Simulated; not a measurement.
# TaN/SiC/TaC: conductance against the thickness of the layer, part 3 of 7

How fast does the current through TaN/SiC/TaC fall with each added layer? The lower electrode is TaN rock salt(111), the upper one TaC rock salt(111); the barrier is SiC wurtzite(0001) (whole bilayers). In the first transport cell, after relaxation, the nearest pair of electrode and barrier is Ta–C at 2.12 Å, along the normal, at the lower face and C–Si at 1.87 Å, along the normal, at the upper one. All share a net of side 3.108 Å, which strains the lower electrode by -0.6 %, the upper one by -1.9 % and the barrier by +0.6 %, against typed lattice constants near PBE's. The first steps treat the bulk electrodes alone.

PBE DFT, plane waves, PAW files (the session's first sound run).

So far. Step 4 (Relaxation): The largest force component on a free atom ends at 0.018 eV/Å. At one or more of this run's solves the program warned of density in the dipole ramp over its bound, where dipole, forces and levels can be off.

## Step 5: T(E) of the junction

This step: PBE DFT, plane waves, PAW files; ballistic transmission by layer matching between semi-infinite leads.

System of this step: TaN/SiC/TaC. The cell holds 38 atoms: 15 Ta, 7 N, 12 C and 4 Si. Its edges and angles: a = 3.108 Å, b = 3.108 Å, c = 62.413 Å, α = 90.0°, β = 90.0°, γ = 120.0°. Regions: left electrode, 15 atoms (8 Ta and 7 N); barrier, 8 atoms (4 C and 4 Si); right electrode, 15 atoms (8 C and 7 Ta). Vacuum lies along c.

The relaxed core is set between ideal electrode layers (this cell holds 8 atomic planes between the electrodes; where that differs from the relaxed slab, whole periods were copied in or cut out without a new relaxation), which the solver continues as semi-infinite leads. A wide energy window on a coarse mesh (12×12) shows where the Fermi level lies against the barrier's bands; the projected density of states shows how far the metals' states reach in.

File input.yaml:

```yaml
crystal:
  lattice:
    - [3.108, 0.0, 0.0]
    - [-1.554, 2.691606955, 0.0]
    - [0.0, 0.0, 62.4133010212]
  atoms:
    - { symbol: Ta, position: [0.33333333, 0.66666667, 0.1121555804] }
    - { symbol: "N", position: [0.66666667, 0.33333333, 0.1327032446] }
    - { symbol: Ta, position: [0.0, 0.0, 0.1532509087] }
    - { symbol: "N", position: [0.33333333, 0.66666667, 0.1737985729] }
    - { symbol: Ta, position: [0.66666667, 0.33333333, 0.1943462371] }
    - { symbol: "N", position: [0.0, 0.0, 0.2148939013] }
    - { symbol: Ta, position: [0.33333333, 0.66666667, 0.2354415654] }
    - { symbol: "N", position: [0.66666667, 0.33333333, 0.2559892296] }
    - { symbol: Ta, position: [0.0, 0.0, 0.2765368938] }
    - { symbol: "N", position: [0.33333333, 0.66666667, 0.297084558] }
    - { symbol: Ta, position: [0.66666667, 0.33333333, 0.3176322221] }
    - { symbol: "N", position: [0.0, 0.0, 0.3381798863] }
    - { symbol: Ta, position: [0.33333333, 0.66666667, 0.3587275505] }
    - { symbol: "N", position: [0.66666667, 0.33333333, 0.3792752146] }
    - { symbol: Ta, position: [0.0, 0.0, 0.4009127297] }
    - { symbol: C, position: [0.0, 0.0, 0.434903833] }
    - { symbol: Si, position: [0.33333333, 0.66666667, 0.4444685438] }
    - { symbol: C, position: [0.33333333, 0.66666667, 0.4752001456] }
    - { symbol: Si, position: [0.0, 0.0, 0.4852444684] }
    - { symbol: C, position: [0.0, 0.0, 0.5157626789] }
    - { symbol: Si, position: [0.33333333, 0.66666667, 0.5259518996] }
    - { symbol: C, position: [0.33333333, 0.66666667, 0.556426653] }
    - { symbol: Si, position: [0.0, 0.0, 0.5667195208] }
    - { symbol: C, position: [0.0, 0.0, 0.5966314137] }
    - { symbol: Ta, position: [0.33333333, 0.66666667, 0.615201828] }
    - { symbol: C, position: [0.66666667, 0.33333333, 0.636174335] }
    - { symbol: Ta, position: [0.0, 0.0, 0.6571468421] }
    - { symbol: C, position: [0.33333333, 0.66666667, 0.6781193491] }
    - { symbol: Ta, position: [0.66666667, 0.33333333, 0.6990918562] }
    - { symbol: C, position: [0.0, 0.0, 0.7200643632] }
    - { symbol: Ta, position: [0.33333333, 0.66666667, 0.7410368703] }
    - { symbol: C, position: [0.66666667, 0.33333333, 0.7620093773] }
    - { symbol: Ta, position: [0.0, 0.0, 0.7829818844] }
    - { symbol: C, position: [0.33333333, 0.66666667, 0.8039543914] }
    - { symbol: Ta, position: [0.66666667, 0.33333333, 0.8249268985] }
    - { symbol: C, position: [0.0, 0.0, 0.8458994055] }
    - { symbol: Ta, position: [0.33333333, 0.66666667, 0.8668719126] }
    - { symbol: C, position: [0.66666667, 0.33333333, 0.8878444196] }
kpoints:
  mp_grid: { grid: [12, 12, 1] }
scf:
  occupations: { method: fermi_dirac, width: 0.1 }
  max_iter: 150
hamiltonian:
  xc: pbe
output:
  transmission:
    kmesh: [12, 12]
    e_range: [-4, 2]
    de: 0.1
    leads: [[6, 8], [30, 32]]
  dos: { projected: true, e_range: [-6, 5], de: 0.05 }
  write_potential: true
  write_density: true
  volumetric_format: npy
  elf: true
```

Run with:

```
$ dft run input.yaml --threads 4 --pin off --max-ram 12288MiB --backend cpu --events-out ev --progress --plain --runs-dir out
```

Numbers of over 12 decimals in the logs are rounded to 6 here.

The program printed:

```text
[...]
Crystal: 38 atoms, lattice volume = 522.119 Å³
Basis set: ecut = 420 eV, 10145 PW (Γ)
Bands: 185, of which v1, the nominal top of the filled ones, is band 147 counted from 1 (146 counted from 0)
Symmetry: 6 space group operations
[...]
k-points: 19 of 144 (time reversal used)
[...]
SCF iter   1: F=—  HF=-157242.037345 eV  |F-HF|=—  |Δ(HF+E_count)|=         —  Δρ=1.43e-2  dr2=9.20e1  ethr=1.77e-3  ⟨swp⟩=7.6  Hψ=17084  notcnv=0  defer=11
[...]
SCF iter  11: F=-157241.361119 eV  HF=-157241.361119 eV  |F-HF|=9.95e-9  |Δ(HF+E_count)|=   4.89e-9  Δρ=1.06e-6  dr2=1.61e-8  ethr=3.40e-11  ⟨swp⟩=3.1  Hψ=6144  notcnv=0
SCF 1 converged in 11 iterations: F = -157241.361119 eV  dr2 = 1.61e-8
[...]
transmission: 117 of 1159 steps passed
transmission: 235 of 1159 steps passed
[...]
transmission: 1159 of 1159 steps passed
WARN: The output density's exchange-correlation potential varies sharply where the density is thin. Do not read a vacuum level from v_tot or v_xc, or from such a field of the output density. On a cell that repeats whose density bears no net charge and no dipole along the vacuum's axis use v_es (v_loc + v_h of the components); under efield.dipole_correction with no amplitude use v_es + v_field, which holds any externa [...]
SCF converged after 11 iterations
Free energy (F): -157241.361119 eV
[...]
Internal energy: -157240.908378 eV  (E = F + TS)
E sigma→0 (E₀):  -157241.134748 eV
Entropy (-TS):   -0.452741 eV (-11.914 meV/atom)
Fermi energy:    13.176061 eV
[...]
--- Band table (eV; the first three rows and the last of 19) ---
  k-point 0: bands = [... 143 lower, 12.7578, 12.8070, 12.8070, 12.8454, 12.8454, 12.9079, 12.9079, 12.9903, ... 34 higher]
  k-point 1: bands = [... 143 lower, 12.4472, 12.4890, 12.5136, 12.6931, 12.7442, 12.9447, 13.0335, 13.0418, ... 34 higher]
  k-point 2: bands = [... 143 lower, 12.4258, 12.5296, 12.5457, 12.6831, 12.9495, 13.0084, 13.0168, 13.0363, ... 34 higher]
  k-point 18: bands = [... 143 lower, 12.9356, 12.9697, 13.3394, 13.7099, 13.7409, 13.8258, 14.1599, 14.1657, ... 34 higher]
--- Transmission ---
  basis      : 73 plane waves across, 61 finite elements along
  points     : 19, standing for a mesh of 12 x 12
  energies   : 61 from -4.000000 to 2.000000 eV about the Fermi level, 0.100000 eV apart; the leads are filled to 0.000000 eV, and channels, transmission and decay are at 0.000000 eV
  crystal 0  : Ta1N1, at the sites [6, 8], period 2.5649 Å, over 17.95 Å; its Hamiltonian steps by up to 13.0 meV
    offset         : up to 0.0000 Å between an atom of the period and one for which it stands
    channels       : 1.875000e0 a spin
    conductance    : none, the energies end too early or step too widely for 300 K: set another output.transmission.e_range or a lower de, or, where they end at an eighth of basis.ecutwfc, a higher one
    slowest decay  : 0.0292 /Å at (0.3333, 0.3333)
  crystal 1  : Ta1C1, at the sites [30, 32], period 2.6179 Å, over 18.33 Å; its Hamiltonian steps by up to 10.6 meV
[...]
channels       : 1.208333e0 a spin
[...]
slowest decay  : 0.3067 /Å at (0.3333, 0.3333)
  junction   : crystal 0 to crystal 1, 17.13 to 46.13 Å
    transmission   : 5.777613e-3 a spin
[...]
```

Wall time 2.4 min (4 threads of Arm Neoverse V2, shared host); peak memory 3.3 GiB.

This step gave:

```yaml
free_energy: -157241.3611 eV
fermi_energy: 13.18 eV
level_to_which_the_leads_are_filled: 0 eV from the Fermi level
transmission_at_the_fermi_level_a_spin_zone_mean: 0.005778
channels_of_the_lower_lead: 1.875
channels_of_the_upper_lead: 1.208
potential_step_in_the_lower_lead: 13 meV
potential_step_in_the_upper_lead: 10.6 meV
```

One spin. Table of transmission, zone mean by energy, zero at the Fermi level:

energy (eV), transmission, zone mean and a bar:
```
    -4.00      0.011 ##
    -3.70      0.060 ###########
    -3.40      0.043 ########
    -3.10      0.163 ##############################
    -2.90      0.129 ########################
    -2.60      0.028 #####
    -2.30      0.023 ####
    -2.00      0.076 ##############
    -1.70      0.114 #####################
    -1.50      0.115 #####################
    -1.40      0.062 ###########
    -1.10      0.100 ##################
    -0.90      0.157 #############################
    -0.60      0.009 #
    -0.30      0.007 #
     0.00      0.006 #
     0.30      0.015 ###
     0.60      0.002 
     0.90      0.001 
     1.10      0.001 
     1.40      0.001 
     1.70      0.001 
     2.00      0.002
```

One spin. Open channels, zone mean against energy, zero at the Fermi level:

```
energy (eV)  lower lead  upper lead
      -4.00       0.333        1.42
      -3.70       0.396        1.29
      -3.40       0.396        1.08
      -3.10       0.646       0.833
      -2.90       0.729       0.792
      -2.60       0.729       0.583
      -2.30       0.938       0.417
      -2.00        1.03       0.333
      -1.70        1.25       0.521
      -1.40        1.38       0.576
      -1.10        1.46       0.812
      -0.90        1.54       0.938
      -0.60        1.58        1.06
      -0.30        1.88        1.17
       0.00        1.88        1.21
       0.30        1.85        1.29
       0.60        1.97        1.42
       0.90        2.14        1.60
       1.10        2.35        1.76
       1.40        2.60        1.85
       1.70        2.81        1.85
       2.00        2.81        2.06
```

Transmission over k1 and k2. At 0.0000 eV from the Fermi level.

Values in units of 1e-2, 12 rows by 12 columns:
```
0.1 1.0 2.0 0.3 0.3 2.0 1.0 0.1 0.0 0.2 0.2 0.0
0.7 2.0 3.1 0.5 0.6 0.5 3.1 2.0 0.7 0.2 0.0 0.2
0.1 0.3 0.5 0.3 0.1 0.1 0.3 0.5 0.3 0.1 0.2 0.2
0.7 0.3 0.6 0.1 0.1 0.1 0.1 0.1 0.6 0.3 0.7 0.0
0.1 2.0 0.5 0.1 0.1 0.5 0.5 0.1 0.1 0.5 2.0 0.1
0.1 1.0 3.1 0.3 0.1 0.5 1.2 0.5 0.1 0.3 3.1 1.0
0.1 0.1 2.0 0.5 0.1 0.1 0.5 0.5 0.1 0.1 0.5 2.0
0.7 0.0 0.7 0.3 0.6 0.1 0.1 0.1 0.1 0.1 0.6 0.3
0.1 0.2 0.2 0.1 0.3 0.5 0.3 0.1 0.1 0.3 0.5 0.3
0.7 0.2 0.0 0.2 0.7 2.0 3.1 0.5 0.6 0.5 3.1 2.0
0.1 0.0 0.2 0.2 0.0 0.1 1.0 2.0 0.3 0.3 2.0 1.0
0.1 0.1 0.7 0.1 0.7 0.1 0.1 0.1 0.7 0.1 0.7 0.1
```
Columns: k1 (b1) from -0.5 to 0.417; rows upwards: k2 (b2) from -0.5 to 0.417.

Open channels of the lower lead over k1 and k2. At 0.0000 eV from the Fermi level.

Values, 12 rows by 12 columns:
```
1.00 1.00 2.00 2.00 2.00 2.00 1.00 1.00 1.00 2.00 2.00 1.00
1.00 2.00 1.00 2.00 1.00 2.00 1.00 2.00 1.00 2.00 0.00 2.00
2.00 2.00 2.00 3.00 3.00 3.00 3.00 2.00 2.00 2.00 2.00 2.00
1.00 2.00 1.00 3.00 3.00 3.00 3.00 3.00 1.00 2.00 1.00 1.00
1.00 2.00 2.00 3.00 3.00 3.00 3.00 3.00 3.00 2.00 2.00 1.00
1.00 1.00 1.00 3.00 3.00 3.00 3.00 3.00 3.00 3.00 1.00 1.00
1.00 1.00 2.00 2.00 3.00 3.00 3.00 3.00 3.00 3.00 2.00 2.00
1.00 1.00 1.00 2.00 1.00 3.00 3.00 3.00 3.00 3.00 1.00 2.00
2.00 2.00 2.00 2.00 2.00 2.00 3.00 3.00 3.00 3.00 2.00 2.00
1.00 2.00 0.00 2.00 1.00 2.00 1.00 2.00 1.00 2.00 1.00 2.00
1.00 1.00 2.00 2.00 1.00 1.00 1.00 2.00 2.00 2.00 2.00 1.00
1.00 1.00 1.00 2.00 1.00 1.00 1.00 1.00 1.00 2.00 1.00 1.00
```
Columns: k1 (b1) from -0.5 to 0.417; rows upwards: k2 (b2) from -0.5 to 0.417.

Open channels of the upper lead over k1 and k2. At 0.0000 eV from the Fermi level.

Values, 12 rows by 12 columns:
```
1.00 1.00 1.00 2.00 2.00 1.00 1.00 1.00 1.00 1.00 1.00 1.00
1.00 1.00 1.00 1.00 1.00 1.00 1.00 1.00 1.00 1.00 0.00 1.00
2.00 2.00 1.00 1.00 1.00 1.00 1.00 1.00 2.00 2.00 1.00 1.00
1.00 2.00 1.00 1.00 2.00 1.00 2.00 1.00 1.00 2.00 1.00 1.00
1.00 1.00 1.00 1.00 1.00 2.00 2.00 1.00 1.00 1.00 1.00 1.00
1.00 1.00 1.00 1.00 2.00 2.00 3.00 2.00 2.00 1.00 1.00 1.00
1.00 1.00 1.00 1.00 1.00 1.00 2.00 2.00 1.00 1.00 1.00 1.00
1.00 1.00 1.00 2.00 1.00 1.00 2.00 1.00 2.00 1.00 1.00 2.00
2.00 1.00 1.00 2.00 2.00 1.00 1.00 1.00 1.00 1.00 1.00 2.00
1.00 1.00 0.00 1.00 1.00 1.00 1.00 1.00 1.00 1.00 1.00 1.00
1.00 1.00 1.00 1.00 1.00 1.00 1.00 1.00 2.00 2.00 1.00 1.00
1.00 1.00 1.00 2.00 1.00 1.00 1.00 1.00 1.00 2.00 1.00 1.00
```
Columns: k1 (b1) from -0.5 to 0.417; rows upwards: k2 (b2) from -0.5 to 0.417.

Projected DOS an atom over height of the atomic layer and energy from the Fermi level. Layers: Ta N Ta N Ta N Ta N Ta N Ta N Ta N Ta C Si C Si C Si C Si C Ta C Ta C Ta C Ta C Ta C Ta C Ta C; projections on atoms miss part of the total, and the computed bands can run out at the top of the range; a column is the mean of 3 neighbouring layers, the last of those left over.

Ten even steps from '0' (0.01 states/eV) to '9' (1.66 states/eV), each cell a mean:
```
6363700043533
7574500032422
7363400032322
6343400022322
4232300022211
3131300021222
3132400011214
4131300011115
4121200321215
3121211421104
3111222210004
2121242310002
1010242411112
1010132211114
1010133321113
0000132222111
0000021232232
0000021254463
0001021288782
0111121159971
2222322123331
3323311122120
```
Columns: height of the atomic layer (Å) from 8.28 to 54.8 (not evenly spaced); rows upwards: energy from the Fermi level (eV) from -6 to 2.65.

ELF in the ca plane at fractional y = 0.000, with atoms of Ta and N and C and Si within 0.2 Å of it. It is the smooth field of the valence electrons, not physical close to the nuclei.

Ten even steps from '0' (0.08) to '9' (0.89), each cell a mean:
```
51111268558621100574563873574002321399625740
11211126886211121147631688984014774367789840
24411111441111145212201357873235787312578732
56511321111231156422331013432345776200134323
46511321221221156311211135653245786300356532
13310114663110133124411478984125886335789841
31111148888411110367752786884003542389768840
61111267228621001671374860374001113499503640
```
Columns run along c (16.0 Å, from fractional 0.29 to 0.55 of the cell), rows up along a (3.1 Å). Atoms in or near the plane, at fractional coordinates: N at (0.34, 0.00), Ta at (0.40, 0.00), C at (0.43, 0.00), Si at (0.49, 0.00), C at (0.52, 0.00).

Electrostatic potential energy in the ca plane at fractional y = 0.000, with atoms of Ta and N and C and Si within 0.2 Å of it. With pseudopotentials it is smooth inside the atoms' cores, unlike the true potential.

Ten even steps from '0' (-54 eV) to '9' (15 eV), each cell a mean:
```
58999996116999998620037841389998510378413899
78998888778888999754468987899999865689878999
89987778998777899987889999889999999999999899
99987678998767899999999999888999999999998889
99987678998767899998999999888999999999998889
89998888998888999876679999899999987899999999
68999997447999998631258974589999732489646999
58999995005999998510037830179998500268202799
```
Columns run along c (16.0 Å, from fractional 0.29 to 0.55 of the cell; values clipped at the 3rd and 97th percentile), rows up along a (3.1 Å). Atoms in or near the plane, at fractional coordinates: N at (0.34, 0.00), Ta at (0.40, 0.00), C at (0.43, 0.00), Si at (0.49, 0.00), C at (0.52, 0.00).

Valence density in the ca plane at fractional y = 0.000, with atoms of Ta and N and C and Si within 0.2 Å of it. It is the smooth field of the valence electrons, not physical close to the nuclei.

Ten steps, logarithmic in the rise over the least value, from '0' (0.0 e/Å³) to '9' (4.3 e/Å³), each cell a mean:
```
00000000000000112344333479998533335799864333
00000000000000112344444458886444444577654444
00000000000000112455545545554555555445455555
00000000000000112456655554444555566544456655
00000000000000112456555554444555565444456655
00000000000000112344444456765444444556554444
00000000000000112344433479997543344688754333
00000000000000112334333589998533335799864333
```
Columns run along c (16.0 Å, from fractional 0.00 to 0.26 of the cell), rows up along a (3.1 Å). Atoms in or near the plane, at fractional coordinates: Ta at (0.15, 0.00), N at (0.21, 0.00).

At the Fermi level the transmission is 0.0058, as a zone mean for one spin on this coarse mesh. At the Fermi level the layers of this cell's barrier hold from 0.0052 to 0.055 states an eV and atom. In the worse lead the potential repeats within 13 meV, which the program lets pass.

[end of part 3 of 7]

[Logs are printed without paths, hosts, clocks, repeated set-up lines and the standing remarks that a program may print on its own settings, such as how far it seeks lower states.]

[Hosts, paths, dates, database ids (printed as entryN), source tags and the programs' standing remarks are cut or masked in the printed files.]
